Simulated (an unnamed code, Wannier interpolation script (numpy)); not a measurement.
**2H ReF2 monolayer: spin Hall conductivity from Wannier functions**

Aim: the intrinsic spin Hall conductivity of 2H ReF2 monolayer and its change with filling.

Main program and level: unnamed code; PBE, plane waves, spinors with spin–orbit coupling; Wannier interpolation.

## 1. Set-up

The cell holds 3 atoms: 1 Re and 2 F. Its edges and angles: a = 2.650 Å, b = 2.650 Å, c = 15.690 Å, α = 90.0°, β = 90.0°, γ = 120.0°. own sheet built from covalent radii, 13 A of vacuum; start for a relaxation. Vacuum lies along c.

 

## 2. Coarse relaxation

The built sheet is only a guess, so atoms and in-plane cell are relaxed first, cheaply: no spin–orbit coupling and a coarse mesh. The height of the cell is held.

input.yaml reads:

```yaml
crystal:
  lattice:
    - [2.64992, 0.0, 0.0]
    - [-1.32496, 2.294898, 0.0]
    - [0.0, 0.0, 15.69]
  atoms:
    - { symbol: Re, position: [0.0, 0.0, 0.5], spin: 2.0 }
    - { symbol: F, position: [0.33333333, 0.66666667, 0.58585023] }
    - { symbol: F, position: [0.33333333, 0.66666667, 0.41414977] }
magnetization:
  spin_polarized: true
kpoints:
  mp_grid: { grid: [7, 7, 1] }
scf:
  occupations: { method: fermi_dirac, width: 0.05 }
  max_iter: 100
hamiltonian:
  xc: pbe
relax:
  adjacent_minimum: "off"
  f_tol: 0.05
  max_steps: 40
  cell: { fix: [c, alpha, beta] }
```

Command:

```console
dft run input.yaml --threads 4 --pin off --max-ram 10240MiB --backend cpu --events-out ev --progress --plain --runs-dir out
```

Numbers of over 12 decimals in the logs are rounded to 6 here.

The program printed:

```text
Engine: dft, aarch64-unknown-linux-gnu
Pseudopotentials: kind: paw
Pseudopotential: Re, paw, valence charge 15, recommended cutoff 420 eV (normal), Re.paw
Pseudopotential: F, paw, valence charge 7, recommended cutoff 420 eV (normal), F.paw
Functional definition: PBE
  parameter kappa = 0.804
  parameter beta = 0.066725
[...]
cell:  # Å, volume = 96.1081 Å³
    - [2.659519, 1.0657189984382875e-18, 0]
    - [-1.329760, 2.303211, 0]
    - [0, 0, 15.69]
  atoms:
    - { symbol: Re, position: [3.7007434429898756e-17, 3.289549685743081e-17, 0.5] }
    - { symbol: F, position: [0.333333, 0.666667, 0.609433] }
    - { symbol: F, position: [0.333333, 0.666667, 0.390567] }
[key lines of the parts left out:]
SCF converged after 8 iterations
Magnetization: 0.0000 μB (14.5000 up, 14.5000 down)
Free energy (F): -12481.171962 eV
Fermi energy:    -0.107600 eV
P = ⅓ Tr σ = 0.0235 GPa (0.235 kbar)
```

It took 6.7 s on 4 threads of Arm Neoverse V2, shared host; peak memory 0.36 GiB.

The steps of the relaxation:

| step | energy less that of the first step (eV) | largest force component (eV/Å) | pressure (GPa) | volume (Å³) |
| --- | --- | --- | --- | --- |
| 1 | 0.0000 | 7.4055 | 24.02 | 95.42 |
| 2 | -2.0733 | 2.7973 | 6.30 | 98.41 |
| 3 | -2.4838 | 0.1243 | 3.35 | 91.64 |
| 4 | -2.5492 | 0.0171 | 0.38 | 95.48 |
| 5 | -2.5494 | 0.0002 | -0.02 | 96.11 |
| 6* | -2.5507 | 0.0005 | 0.02 | 96.11 |

Relaxation steps marked * repeat the geometry before them on a plane-wave basis chosen anew for their cell, so energy and pressure can jump there.

The run keeps the 12 symmetry operations that it works with, so distortions that break them were not tested.

| cell as run | before | after | change |
| --- | --- | --- | --- |
| a (Å) | 2.650 | 2.660 | +0.4 % |
| b (Å) | 2.650 | 2.660 | +0.4 % |

The atoms that moved most (Å, along periodic axes as changes of fractional coordinates times the final cell, across vacuum about the mean position):

| atom | dx | dy | dz | length |
| --- | --- | --- | --- | --- |
| F2 | 0.000 | 0.000 | 0.370 | 0.370 |
| F3 | 0.000 | 0.000 | -0.370 | 0.370 |

The relaxed structure:

```xyz
3
Lattice="2.6595 0.0000 0.0000 -1.3298 2.3032 0.0000 0.0000 0.0000 15.6900" Properties=species:S:1:pos:R:3
Re    0.0000    0.0000    7.8450
F     0.0000    1.5355    9.5620
F     0.0000    1.5355    6.1280
```

## 3. Relaxation

A finer mesh and a tighter force limit carry the relaxation on; a new start also renews the basis for the changed cell.

input.yaml, the sections that differ from step 2:

```yaml
crystal:
  lattice:
    - [2.6595191214, 0.0, 0.0]
    - [-1.3297595607, 2.303211121, 0.0]
    - [0.0, 0.0, 15.69]
  atoms:
    - { symbol: Re, position: [0.0, 0.0, 0.5], spin: 2.0 }
    - { symbol: F, position: [0.3333333333, 0.6666666667, 0.6094334491] }
    - { symbol: F, position: [0.3333333333, 0.6666666667, 0.3905665509] }
kpoints:
  mp_grid: { grid: [10, 10, 1] }
relax:
  adjacent_minimum: "off"
  f_tol: 0.01
  max_steps: 60
  cell: { fix: [c, alpha, beta] }
# magnetization, scf, hamiltonian: as in step 2
```

The program printed:

```text
[...]
Crystal: 3 atoms, lattice volume = 96.108 Å³
Basis set: ecut = 420 eV, 1943 PW (Γ), exchange–correlation on 36×36×216 points (8 copies of the dense FFT grid, shifted against one another)
Bands: 20, of which v1, the nominal top of the filled ones, is band 15 counted from 1 (14 counted from 0)
Symmetry: 12 space group operations
[...]
P = ⅓ Tr σ = 0.0023 GPa (0.023 kbar)
--- Relaxed structure (3 steps of the walk, 2 accepted, 1 SCFs on fresh bases) ---
[...]
cell:  # Å, volume = 96.5232 Å³
    - [2.665257, 0.0, 0.0]
    - [-1.332629, 2.308180, 0.0]
    - [0.0, 0.0, 15.69]
  atoms:
    - { symbol: Re, position: [0, -2.8783559898885975e-17, 0.5] }
    - { symbol: F, position: [0.333333, 0.666667, 0.609039] }
    - { symbol: F, position: [0.333333, 0.666667, 0.390961] }
[key lines of the parts left out:]
SCF converged after 5 iterations
Magnetization: -0.0000 μB (14.5000 up, 14.5000 down)
Free energy (F): -12481.114500 eV
Fermi energy:    -0.065637 eV
```

It took 6.3 s on 4 threads; peak memory 0.4 GiB; 23 s of CPU time.

Relaxation path:

| step | energy less that of the first step (eV) | largest force component (eV/Å) | pressure (GPa) | volume (Å³) |
| --- | --- | --- | --- | --- |
| 1 | 0.0000 | 0.0735 | 0.09 | 96.11 |
| 2 | 0.0016 | 0.0687 | -0.14 | 96.98 |
| 3 | -0.0002 | 0.0018 | -0.01 | 96.52 |
| 4* | -0.0009 | 0.0017 | 0.00 | 96.52 |

Relaxation steps marked * repeat the geometry before them on a plane-wave basis chosen anew for their cell, so energy and pressure can jump there. Relaxation step 2 was tried and not accepted.

Forces are held to the 12 operations that the run works with; a distortion that breaks them can't arise in this run.

| cell as run | before | after | change |
| --- | --- | --- | --- |
| a (Å) | 2.660 | 2.665 | +0.2 % |
| b (Å) | 2.660 | 2.665 | +0.2 % |

Final coordinates:

```xyz
3
Lattice="2.6653 0.0000 0.0000 -1.3326 2.3082 0.0000 0.0000 0.0000 15.6900" Properties=species:S:1:pos:R:3
Re    0.0000    0.0000    7.8450
F     0.0000    1.5388    9.5558
F     0.0000    1.5388    6.1342
```

The relaxations use PAW potentials, the runs below norm-conserving ones.

## 4. The state with spin–orbit coupling

Without spin–orbit coupling the anomalous Hall conductivity of a collinear magnet vanishes, so the run uses two-component states. It also sets the energy scale for the windows of the Wannier step. With the coupling on, the direction of the moments lowers the symmetry and decides which components may be finite. A path through the zone is solved too, as a test for the model.

Starting order: parallel moments, majority spin along (0.00, 0.00, 1.00).

input.yaml reads:

```yaml
crystal:
  lattice:
    - [2.6652572169, 0.0, 0.0]
    - [-1.3326286084, 2.3081804574, 0.0]
    - [0.0, 0.0, 15.69]
  atoms:
    - { symbol: Re, position: [0.0, 0.0, 0.5], spin: 2.0, spin_axis: [0.0, 0.0, 1.0] }
    - { symbol: F, position: [0.3333333333, 0.6666666667, 0.609038808] }
    - { symbol: F, position: [0.3333333333, 0.6666666667, 0.390961192] }
kpoints:
  mp_grid: { grid: [9, 9, 1] }
  band_path:
    path:
      - [0.0, 0.0, 0.0]
      - [0.5, 0.0, 0.0]
      - [0.3333333333, 0.3333333333, 0.0]
      - [0.0, 0.0, 0.0]
    npoints: 15
scf:
  occupations: { method: fermi_dirac, width: 0.05 }
  n_extra_bands: 9
  max_iter: 120
hamiltonian:
  xc: pbe
  pseudopotentials: { kind: nc_fr }
magnetization:
  noncollinear: true
  spin_orbit: true
basis:
  ecutwfc: 910.0
output:
  write_bands: true
  eigenvalues: true
checkpoint:
  write: ck
```

The program printed:

```text
Warning: basis.ecutwfc = 910 eV is below the records' recommended 1142.878222 eV, and the density's cutoff is lower with it unless basis.ecutrho_ratio is high enough to keep the records' density cutoff: compare with a run at a higher cutoff
[...]
Crystal: 3 atoms, lattice volume = 96.523 Å³
Basis set: ecut = 910 eV, 6065 PW (Γ)
Bands: 38, of which v1, the nominal top of the filled ones, is band 29 counted from 1 (28 counted from 0)
Symmetry: 6 space group operations + 6 with time reversal
[...]
k-points: 19 of 81 (time reversal used)
Projection manifold: j_resolved (fully-relativistic pseudo-atomic orbitals)
[...]
Starting moments: Σ|m| = 2 μB on 1 of 3 sites
[...]
SCF iter   1: F=—  HF=-3706.050856 eV  |F-HF|=—  |Δ(HF+E_count)|=         —  Δρ=7.13e-2  dr2=5.17e0  dr2_m=9.56e-1  ethr=3.10e-3  |M|=8.28e-1 ∫|m|=8.29e-1 μB  |m|>n=1.7e-1 m-floor=1.7e-1 τ_xc=0.0e0 mc-row=1.7e-1  β_m=0.30  ⟨swp⟩=16.3  Hψ=5717  notcnv=0  defer=12
[...]
SCF iter   7: F=—  HF=-3705.068275 eV  |F-HF|=—  |Δ(HF+E_count)|=   6.81e-3  Δρ=1.11e-2  dr2=6.87e-5  dr2_m=2.73e-2  ethr=3.13e-6  |M|=6.79e-1 ∫|m|=6.80e-1 μB  |m|>n=4.7e-2 m-floor=7.6e-2 τ_xc=1.6e-3 mc-row=7.6e-2 uncertified=20621  β_m=0.30  ⟨swp⟩=2.6  Hψ=1256  notcnv=0  defer=34
[...]
spin-set hold released at iteration 7 (site moments contracting): the magnetisation degrees of freedom join the quasi-Newton model from the next iteration; the mixer history was flushed
SCF iter   8: F=—  HF=-3705.072871 eV  |F-HF|=—  |Δ(HF+E_count)|=   4.60e-3  Δρ=8.77e-3  dr2=3.52e-5  dr2_m=1.70e-2  ethr=2.37e-7  |M|=6.46e-1 ∫|m|=6.47e-1 μB  |m|>n=4.6e-2 m-floor=4.7e-2 τ_xc=1.4e-3 mc-row=4.7e-2 uncertified=21486  β_m=0.59  ⟨swp⟩=2.8  Hψ=1390  notcnv=0  defer=34
[...]
SCF iter  24: F=-3705.087438 eV  HF=-3705.087438 eV  |F-HF|=1.64e-11  |Δ(HF+E_count)|=  2.46e-10  Δρ=2.05e-7  dr2=1.80e-11  dr2_m=1.46e-11  ethr=1.00e-12  |M|=2.93e-4 ∫|m|=2.94e-4 μB  |m|>n=1.6e-2 m-floor=1.6e-2 τ_xc=4.0e-9 mc-row=1.6e-2  ⟨swp⟩=4.9  Hψ=2587  notcnv=0
[...]
SCF 1 converged in 24 iterations: F = -3705.087438 eV  dr2 = 1.80e-11
NSCF: frozen V_eff on 46 k-points
SCF converged after 24 iterations
Magnetization: |M| = 0.0003 μB,  M = (+0.0000, +0.0000, -0.0003) μB
Absolute magnetization: 0.0003 μB (∫|m|)
  site 0: m = (-0.0000, +0.0000, -0.0002) μB, |m| = 0.0002 μB  (R = 0.95 Å)
  site 1: m = (-0.0000, +0.0000, -0.0000) μB, |m| = 0.0000 μB  (R = 0.95 Å)
  site 2: m = (+0.0000, -0.0000, -0.0000) μB, |m| = 0.0000 μB  (R = 0.95 Å)
Free energy (F): -3705.087438 eV
[...]
Internal energy: -3705.053910 eV  (E = F + TS)
E sigma→0 (E₀):  -3705.070674 eV
Entropy (-TS):   -0.033528 eV (-11.176 meV/atom)
Fermi energy:    0.051844 eV
[...]
--- Band table (eV; the first three rows and the last of 19) ---
  k-point 0: bands = [... 25 lower, -4.0055, -1.7945, -1.7944, -1.1629, -1.1628, 0.9454, 0.9454, 1.5819, ... 5 higher]
  k-point 1: bands = [... 25 lower, -4.1350, -1.8892, -1.8891, -0.9781, -0.9780, 0.8782, 0.8783, 1.5650, ... 5 higher]
  k-point 2: bands = [... 25 lower, -4.0709, -1.8238, -1.8237, 0.0860, 0.0861, 0.3489, 0.3491, 1.4976, ... 5 higher]
  k-point 18: bands = [... 25 lower, -2.2115, -0.6739, -0.5753, -0.2051, -0.0659, 0.4725, 1.0936, 1.3006, ... 5 higher]
```

It took 52 s on 4 threads; peak memory 1.2 GiB.

This step gave:

```
Fermi energy  : 0.05184 eV
magnetization : 0 μB
```

Spin moment about the atom, smooth weight 0.5 Å wide by atom:

| atom | x (μB) | y (μB) | z (μB) | size |
| --- | --- | --- | --- | --- |
| Re1 | 0.0000 | 0.0000 | -0.0002 | 0.0002 |
| F2 | 0.0000 | 0.0000 | 0.0000 | 0.0000 |
| F3 | 0.0000 | 0.0000 | 0.0000 | 0.0000 |

The moments are lost.

The cutoff lies under the one recommended for these potentials, to save time; total energies need not be converged at it.

## 5. Topological invariants

The run restarts from the converged density, follows the filled states over planes of the zone, and reads parities where the symmetry of the state allows it.

input.yaml, the sections that differ from step 4:

```yaml
kpoints:
  mp_grid: { grid: [9, 9, 1] }
checkpoint:
  read: ck
output:
  topological_invariants: true
# crystal, scf, hamiltonian, magnetization, basis: as in step 4
```

The program printed:

```text
[...]
Crystal: 3 atoms, lattice volume = 96.523 Å³
Basis set: ecut = 910 eV, 6065 PW (Γ)
Bands: 38, of which v1, the nominal top of the filled ones, is band 29 counted from 1 (28 counted from 0)
Symmetry: 6 space group operations + 6 with time reversal
[...]
k-points: 19 of 81 (time reversal used)
[...]
smallest direct gap kept (no minimum is searched for): 1.10e-5 eV, known to 1.5e-3 eV, at k = (0.4085, 0.5915, 0.0000) in reciprocal vectors
  plane       C
  k3 = 0      –   in a cell that reaches it, or an image of one, bands 29 and 30 are not found separated: smallest gap kept 1.10e-5 eV, known to 1.5e-3 eV, at k = (0.4085, 0.5915, 0.0000) in reciprocal vectors
[key lines of the parts left out:]
Converged-ψ floor refinement (derivative, response, wavefunction or occupation consumer): ⟨swp⟩=10.3  Hψ=2847  notcnv=0
SCF converged after 3 iterations
Magnetization: |M| = 0.0003 μB,  M = (+0.0000, +0.0000, -0.0003) μB
Free energy (F): -3705.087438 eV
Fermi energy:    0.051842 eV
```

The job ended after 46 s (4 threads; peak memory 1.1 GiB; 2.9 min of CPU time).

Planes of the zone:

| normal | place | result |
| --- | --- | --- |
| b3 | centre | bands touch or are unresolved |

With an odd number of electrons, Kramers partners tie the last filled band to the next, so the system conducts and no index is defined.

(Continued in part 2 of 2.)

[Logs and program files are shortened in this print: banners, set-up blocks, solver, clock and traceback lines can be left out without a mark of their own.]

[Logs are printed without paths, hosts, clocks, repeated set-up lines and the standing remarks that a program may print on its own settings, such as how far it seeks lower states.]

[Hosts, paths, dates, database ids (printed as entryN), source tags and the programs' standing remarks are cut or masked in the printed files.]

[Where a cell is said to come from a database of computed structures, the database is the Materials Project.]

[Lattice constants of own cells that a recipe calls measured were typed without a cited source.]
